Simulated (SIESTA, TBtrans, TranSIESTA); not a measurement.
# Green-function transport: 4 layers of LiF(001) between Ag(100) leads (relaxed at zero bias, lead layers held), part 2 of 2

A study of how the conductance of 4 layers of LiF(001) between Ag(100) leads (relaxed at zero bias, lead layers held) changes with the level of theory. The current runs along the third cell vector; the first and last atoms are layers of the leads.

SIESTA 5.4.2, TranSIESTA 5.4.2 and TBtrans 5.4.2; PBE, numerical atomic orbitals (DZP), PseudoDojo norm-conserving files converted to PSML; other levels are named step by step (the session's first sound run).

So far, conductance (G₀): step 5 (T(E) at 0 V) 5.1e-6; step 7 (case periodic cell) 4.6e-6. Also open channels of the lead: step 5 0.904.

**8. The junction at zero bias, case basis SZP, periodic cell**

This step: PBE, numerical atomic orbitals (SZP), PseudoDojo norm-conserving files converted to PSML; periodic run of the junction (SIESTA 5.4.2).

Changed here: basis SZP, periodic cell. A smaller basis is cheaper as a rule and a larger one more complete; the conductance shows what that is worth. The electrode was run again at this level first.

The input, DEV.fdf:

```
SystemLabel DEV
NumberOfAtoms 20
NumberOfSpecies 3
%block ChemicalSpeciesLabel
  1 47 Ag
  2 9 F
  3 3 Li
%endblock ChemicalSpeciesLabel
LatticeConstant 1.0 Ang
%block LatticeVectors
  2.934493 0.000000 0.000000
  0.000000 2.934493 0.000000
  0.000000 0.000000 34.375000
%endblock LatticeVectors
AtomicCoordinatesFormat Ang
%block AtomicCoordinatesAndAtomicSpecies
  0.000000 0.000000 1.037500 1
  1.467247 1.467247 3.112500 1
  0.000000 0.000000 5.187500 1
  1.467247 1.467247 7.262500 1
  0.000000 0.000000 9.346991 1
  1.467246 1.467246 11.381166 1
  1.467246 1.467246 14.179296 2
  0.000000 0.000000 14.198478 3
  -0.000000 -0.000000 16.187589 2
  1.467247 1.467247 16.177775 3
  1.467246 1.467246 18.187433 2
  0.000000 0.000000 18.197260 3
  0.000000 0.000000 20.195615 2
  1.467247 1.467247 20.176568 3
  -0.000000 0.000000 22.993995 1
  1.467246 1.467246 25.028060 1
  0.000000 0.000000 27.112500 1
  1.467247 1.467247 29.187500 1
  0.000000 0.000000 31.262500 1
  1.467247 1.467247 33.337500 1
%endblock AtomicCoordinatesAndAtomicSpecies
XC.Functional GGA
XC.Authors PBE
PAO.BasisSize SZP
PAO.EnergyShift 0.01 Ry
PAO.SplitNorm 0.15
Mesh.Cutoff 300 Ry
ElectronicTemperature 300 K
Spin non-polarized
MaxSCFIterations 200
SCF.MustConverge true
SCF.DM.Tolerance 0.0001
SCF.H.Tolerance 0.001 eV
SCF.Mixer.Method Pulay
SCF.Mixer.Weight 0.05
SCF.Mixer.History 10
WriteMullikenPop 1
PAO.Polarization.NonPerturbative true
%block kgrid.MonkhorstPack
  10 0 0 0.0
  0 10 0 0.0
  0 0 2 0.0
%endblock kgrid.MonkhorstPack
%block TS.Elecs
  Left
  Right
%endblock TS.Elecs
%block TS.Elec.Left
  HS ELEC.TSHS
  DM-init bulk
  chemical-potential Left
  semi-inf-direction -A3
  electrode-position 1
  bulk true
  Eta 0.0001 eV
  Out-of-core true
  tbt.Out-of-core false
%endblock TS.Elec.Left
%block TS.Elec.Right
  HS ELEC.TSHS
  DM-init bulk
  chemical-potential Right
  semi-inf-direction +A3
  electrode-position end -1
  bulk true
  Eta 0.0001 eV
  Out-of-core true
  tbt.Out-of-core false
%endblock TS.Elec.Right
%block TS.ChemPots
  Left
  Right
%endblock TS.ChemPots
%block TS.ChemPot.Left
  mu V/2
  contour.eq
    begin
      C-Left
      T-Left
    end
%endblock TS.ChemPot.Left
%block TS.Contour.C-Left
  part circle
  from -110.0 eV + V/2 to -10 kT + V/2
  points 40
  method g-legendre
%endblock TS.Contour.C-Left
%block TS.Contour.T-Left
  part tail
  from prev to inf
  points 10
  method g-fermi
%endblock TS.Contour.T-Left
%block TS.ChemPot.Right
  mu -V/2
  contour.eq
    begin
      C-Right
      T-Right
    end
%endblock TS.ChemPot.Right
%block TS.Contour.C-Right
  part circle
  from -110.0 eV - V/2 to -10 kT - V/2
  points 40
  method g-legendre
%endblock TS.Contour.C-Right
%block TS.Contour.T-Right
  part tail
  from prev to inf
  points 10
  method g-fermi
%endblock TS.Contour.T-Right
TS.Elecs.Neglect.Principal true
TS.Contours.Eq.Pole 2.5 eV
%block TS.Contours.nEq
  neq
%endblock TS.Contours.nEq
%block TS.Contour.nEq.neq
  part line
  from -|V|/2 - 5 kT to |V|/2 + 5 kT
  delta 0.02 eV
  method mid-rule
%endblock TS.Contour.nEq.neq
Diag.ParallelOverK true
SaveElectrostaticPotential true
DM.UseSaveDM true
SolutionMethod diagon
TS.HS.Save true
```

Command:

```sh
> OMP_NUM_THREADS=1 mpirun -n 4 siesta DEV.fdf > szp.scf0.out
```

Elapsed: 53 s, on 4 MPI ranks of Arm Neoverse V1, shared host; peak memory 0.91 GiB.

Counted from each run's Fermi level, the end layer's on-site energies lie 0.026 eV from those of the bulk electrode, a small step on average.

**9. T(E) at 0 V, case basis SZP, periodic cell**

This step: PBE, numerical atomic orbitals (SZP), PseudoDojo norm-conserving files converted to PSML; Hamiltonian of the periodic cell between leads' self-energies (TBtrans 5.4.2).

The input, TBT.fdf:

```
TS.Voltage 0 eV
TBT.HS DEV.TSHS
%block TBT.k
  18 0 0 0.0
  0 18 0 0.0
  0 0 1 0.0
%endblock TBT.k
%block TBT.Contour.line
  from -0.62 eV to 0.62 eV
  delta 0.04 eV
  method mid-rule
%endblock TBT.Contour.line
TBT.T.Bulk true
TBT.DOS.Gf true
TBT.T.Eig 0
TBT.Elecs.Eta 0.0001 eV
%include DEV.fdf
```

Command:

```sh
> OMP_NUM_THREADS=1 mpirun -n 4 tbtrans TBT.fdf > szp.tbt0.out
```

Run time: 26 s. Hardware: 4 MPI ranks; peak memory 0.2 GiB.

One spin. The transmission by energy, zero at the Fermi level:

energy (eV), transmission and a bar from the least value:
```
   -0.600    0.00000 ###############
   -0.560    0.00000 #############
   -0.480    0.00000 #########
   -0.440    0.00000 #######
   -0.360    0.00000 ####
   -0.320    0.00000 ###
   -0.240    0.00000 #
   -0.200    0.00000 #
   -0.160    0.00000 
   -0.080    0.00000 
   -0.040    0.00000 
    0.000    0.00000 #
    0.040    0.00000 #
    0.080    0.00000 ##
    0.160    0.00000 ####
    0.200    0.00000 ######
    0.240    0.00000 ########
    0.320    0.00000 ############
    0.360    0.00000 ###############
    0.440    0.00000 ####################
    0.480    0.00000 #######################
    0.560    0.00000 ###########################
    0.600    0.00000 ##############################
```

The conductance is 3.6e-6 G0, 31 % under that of the case PBE, DZP. Per area that is a resistance of 313 Ω µm².

**10. Self-consistent junction, 0 V, case functional LDA, periodic cell**

This step: LDA, numerical atomic orbitals (DZP), PseudoDojo norm-conserving files converted to PSML; periodic run of the junction (SIESTA 5.4.2).

Changed here: functional LDA, periodic cell. The functional moves the levels of the channel against the Fermi level. The electrode was run again at this level first.

DEV.fdf: that of step 8 with these lines changed.

```diff
@@ -37,5 +37,5 @@
 %endblock AtomicCoordinatesAndAtomicSpecies
-XC.Functional GGA
-XC.Authors PBE
-PAO.BasisSize SZP
+XC.Functional LDA
+XC.Authors PW92
+PAO.BasisSize DZP
 PAO.EnergyShift 0.01 Ry
```

Command:

```sh
> OMP_NUM_THREADS=1 mpirun -n 4 siesta DEV.fdf > lda.scf0.out
```

Elapsed: 1.8 min, on 4 MPI ranks; peak memory 1 GiB.

Counted from each run's Fermi level, the end layer's on-site energies lie 0.017 eV from those of the bulk electrode, a small step on average. The largest force on an atom between the electrode layers is 0.35 eV/Å.

**11. Transmission at zero bias, case functional LDA, periodic cell**

This step: LDA, numerical atomic orbitals (DZP), PseudoDojo norm-conserving files converted to PSML; Hamiltonian of the periodic cell between leads' self-energies (TBtrans 5.4.2).

TBT.fdf is that of step 9.

Command:

```sh
> OMP_NUM_THREADS=1 mpirun -n 4 tbtrans TBT.fdf > lda.tbt0.out
```

The job ended after 68 s (4 MPI ranks; peak memory 0.2 GiB).

One spin. Table of transmission by energy, zero at the Fermi level:

| energy (eV) | transmission |
| --- | --- |
| -0.600 | 4.9e-6 |
| -0.560 | 4.9e-6 |
| -0.520 | 5.0e-6 |
| -0.480 | 5.1e-6 |
| -0.440 | 5.2e-6 |
| -0.400 | 5.2e-6 |
| -0.360 | 5.3e-6 |
| -0.320 | 5.4e-6 |
| -0.280 | 5.4e-6 |
| -0.240 | 5.5e-6 |
| -0.200 | 5.6e-6 |
| -0.160 | 5.7e-6 |
| -0.120 | 5.8e-6 |
| -0.080 | 5.9e-6 |
| -0.040 | 6.0e-6 |
| 0.000 | 6.1e-6 |
| 0.040 | 6.3e-6 |
| 0.080 | 6.4e-6 |
| 0.120 | 6.6e-6 |
| 0.160 | 6.7e-6 |
| 0.200 | 6.9e-6 |
| 0.240 | 7.1e-6 |
| 0.280 | 7.3e-6 |
| 0.320 | 7.5e-6 |
| 0.360 | 7.6e-6 |
| 0.400 | 7.8e-6 |
| 0.440 | 8.1e-6 |
| 0.480 | 8.3e-6 |
| 0.520 | 8.5e-6 |
| 0.560 | 8.8e-6 |
| 0.600 | 9.0e-6 |

The conductance is 6.2e-6 G0, 20 % over that of the case PBE, DZP. The thermopower is negative, since T(E) rises through the Fermi level. By hand: Mott's formula S = −(π²k²T/3e) d ln T/dE has the factor 7.33 µV/K × eV at 300 K; T(−0.05 eV) = 5.98e-6 and T(+0.05 eV) = 6.32e-6 give a slope of 0.556 per eV and S ≈ -4.08 µV/K, against -4.04 from the full integral. Per area that is a resistance of 181 Ω µm².

**12. Self-consistent junction, 0 V**

This step: PBE, numerical atomic orbitals (DZP), PseudoDojo norm-conserving files converted to PSML; periodic run of the junction (SIESTA 5.4.2).

 The transverse mesh named in this case acts in the transmission step alone.

DEV.fdf: that of step 10 with these lines changed.

```diff
@@ -37,4 +37,4 @@
 %endblock AtomicCoordinatesAndAtomicSpecies
-XC.Functional LDA
-XC.Authors PW92
+XC.Functional GGA
+XC.Authors PBE
 PAO.BasisSize DZP
```

Command:

```sh
> OMP_NUM_THREADS=1 mpirun -n 4 siesta DEV.fdf > dense.scf0.out
```

It took 2 min on 4 MPI ranks; peak memory 1 GiB.

Counted from each run's Fermi level, the end layer's on-site energies lie 0.018 eV from those of the bulk electrode, a small step on average.

**13. T(E) at 0 V (run 2)**

This step: PBE, numerical atomic orbitals (DZP), PseudoDojo norm-conserving files converted to PSML; Hamiltonian of the periodic cell between leads' self-energies (TBtrans 5.4.2).

TBT.fdf: that of step 11 with these lines changed.

```diff
@@ -3,4 +3,4 @@
 %block TBT.k
-  18 0 0 0.0
-  0 18 0 0.0
+  36 0 0 0.0
+  0 36 0 0.0
   0 0 1 0.0
```

Command:

```sh
> OMP_NUM_THREADS=1 mpirun -n 4 tbtrans TBT.fdf > dense.tbt0.out
```

The job ended after 4.5 min (4 MPI ranks; peak memory 0.3 GiB).

One spin. Table of transmission by energy, zero at the Fermi level:

energy (eV), transmission and a bar from the least value:
```
   -0.600    0.00000 
   -0.560    0.00000 
   -0.520    0.00000 #
   -0.480    0.00000 #
   -0.440    0.00000 ##
   -0.400    0.00000 ##
   -0.360    0.00000 ###
   -0.320    0.00000 ###
   -0.280    0.00000 ####
   -0.240    0.00000 ####
   -0.200    0.00000 #####
   -0.160    0.00000 #####
   -0.120    0.00000 ######
   -0.080    0.00000 #######
   -0.040    0.00000 ########
    0.000    0.00000 #########
    0.040    0.00000 ##########
    0.080    0.00000 ###########
    0.120    0.00001 ############
    0.160    0.00001 #############
    0.200    0.00001 ##############
    0.240    0.00001 ###############
    0.280    0.00001 #################
    0.320    0.00001 ##################
    0.360    0.00001 ###################
    0.400    0.00001 #####################
    0.440    0.00001 #######################
    0.480    0.00001 ########################
    0.520    0.00001 ##########################
    0.560    0.00001 ############################
    0.600    0.00001 ##############################
```

The conductance is 4.6e-6 G0, 10 % under that of the case PBE, DZP. The thermopower is negative, since T(E) rises through the Fermi level. Per area that is a resistance of 241 Ω µm².

**14. The ladder of levels**

This step: transmission of one junction over levels of basis, functional and code, with cost (SIESTA post-processed).

The levels are set side by side. They share one geometry, unless a row names other leads, so they differ by the settings that each row names.

Times from shared hosts. Ladder, by row:

| level | program | T at E_F, sum over listed spins | conductance (G0) | r.m.s. of T(E) from the first row | core-minutes, all zero-bias steps |
| --- | --- | --- | --- | --- | --- |
| PBE, DZP | TBtrans | 5.13e-6 | 5.14e-6 | 0 | 22.74 |
| periodic cell | TBtrans | 4.61e-6 | 4.61e-6 | 6.69e-7 | 13.6 |
| basis SZP, periodic cell | TBtrans | 3.55e-6 | 3.55e-6 | 1.82e-6 | 5.85 |
| functional LDA, periodic cell | TBtrans | 6.15e-6 | 6.15e-6 | 1.18e-6 | 12.74 |
| periodic cell, transverse k mesh 36×36 | TBtrans | 4.60e-6 | 4.60e-6 | 6.71e-7 | 27 |

1e-10 stands for smaller values and for energies where a level's lead has no channel. Transmission against energy, zero at the Fermi level:

| energy (eV) | PBE, DZP | periodic cell | basis SZP, periodic cell | functional LDA, periodic cell | periodic cell, transverse k mesh … |
| --- | --- | --- | --- | --- | --- |
| -0.600 | 4.4e-6 | 3.3e-6 | 3.8e-6 | 4.9e-6 | 3.3e-6 |
| -0.520 | 4.6e-6 | 3.4e-6 | 3.7e-6 | 5.0e-6 | 3.4e-6 |
| -0.440 | 4.6e-6 | 3.6e-6 | 3.6e-6 | 5.2e-6 | 3.6e-6 |
| -0.360 | 4.6e-6 | 3.7e-6 | 3.6e-6 | 5.3e-6 | 3.7e-6 |
| -0.240 | 4.8e-6 | 4.0e-6 | 3.6e-6 | 5.5e-6 | 3.9e-6 |
| -0.160 | 4.9e-6 | 4.1e-6 | 3.5e-6 | 5.7e-6 | 4.1e-6 |
| -0.080 | 5.0e-6 | 4.3e-6 | 3.5e-6 | 5.9e-6 | 4.3e-6 |
| 0.000 | 5.1e-6 | 4.6e-6 | 3.5e-6 | 6.1e-6 | 4.6e-6 |
| 0.080 | 5.3e-6 | 4.9e-6 | 3.6e-6 | 6.4e-6 | 4.9e-6 |
| 0.160 | 5.5e-6 | 5.2e-6 | 3.6e-6 | 6.7e-6 | 5.2e-6 |
| 0.240 | 5.7e-6 | 5.6e-6 | 3.7e-6 | 7.1e-6 | 5.6e-6 |
| 0.360 | 6.1e-6 | 6.2e-6 | 3.8e-6 | 7.6e-6 | 6.2e-6 |
| 0.440 | 6.3e-6 | 6.6e-6 | 3.8e-6 | 8.1e-6 | 6.6e-6 |
| 0.520 | 6.7e-6 | 7.1e-6 | 3.9e-6 | 8.5e-6 | 7.1e-6 |
| 0.600 | 7.3e-6 | 7.7e-6 | 4.0e-6 | 9.0e-6 | 7.7e-6 |

**15. Summary of results**

```yaml
conductance_pbe_dzp: 5.1e-6 G₀
conductance_periodic_cell: 4.6e-6 G₀
conductance_basis_szp_periodic_cell: 3.6e-6 G₀
conductance_functional_lda_periodic_cell: 6.2e-6 G₀
conductance_periodic_cell_transverse_k_mesh_36x36: 4.6e-6 G₀
largest_force_component_left_on_a_free_atom_in_the_relaxation_shown_at_its_settings: 0.0232 eV/Å
```

In words: The conductance is 5.1e-6 G0 by PBE, DZP and spans 3.6e-6 (basis SZP, periodic cell) to 6.2e-6 G0 (functional LDA, periodic cell) over the 5 levels of the ladder counted here; side tests aren't counted. So the choice matters moderately. In the case PBE, DZP the junction passes 5.7e-4 % of what the lead's channels allow, which is tunnelling. Among rungs that give a conductance the cost spans 5.8 to 27 core-minutes on shared hosts, where costs within about 30 % count as alike and the number of cycles enters too; no other level comes within 10 % of the conductance by PBE, DZP. T(E) is not on one transverse mesh throughout (18×18 and 36×36), so differences between cases hold the meshes' errors too. TranSIESTA warns that the electrodes have fewer than the 20 k-points along the current that it recommends. The first level has open boundaries; rungs on a periodic cell are best compared with each other, since against an open run the change of boundary enters too. The barrier is strained to the lead's lattice, with one termination and registry; semilocal functionals give it too small a gap. Of the session's 17 records, 4 are not shown: repeated electrode runs and relaxations, cycles of the same form as earlier ones, some side tests of settings, or summaries that rest on unsound runs.

[Logs are printed without paths, hosts, clocks, repeated set-up lines and the standing remarks that a program may print on its own settings, such as how far it seeks lower states.]

[Hosts, paths, dates, database ids (printed as entryN), source tags and the programs' standing remarks are cut or masked in the printed files.]
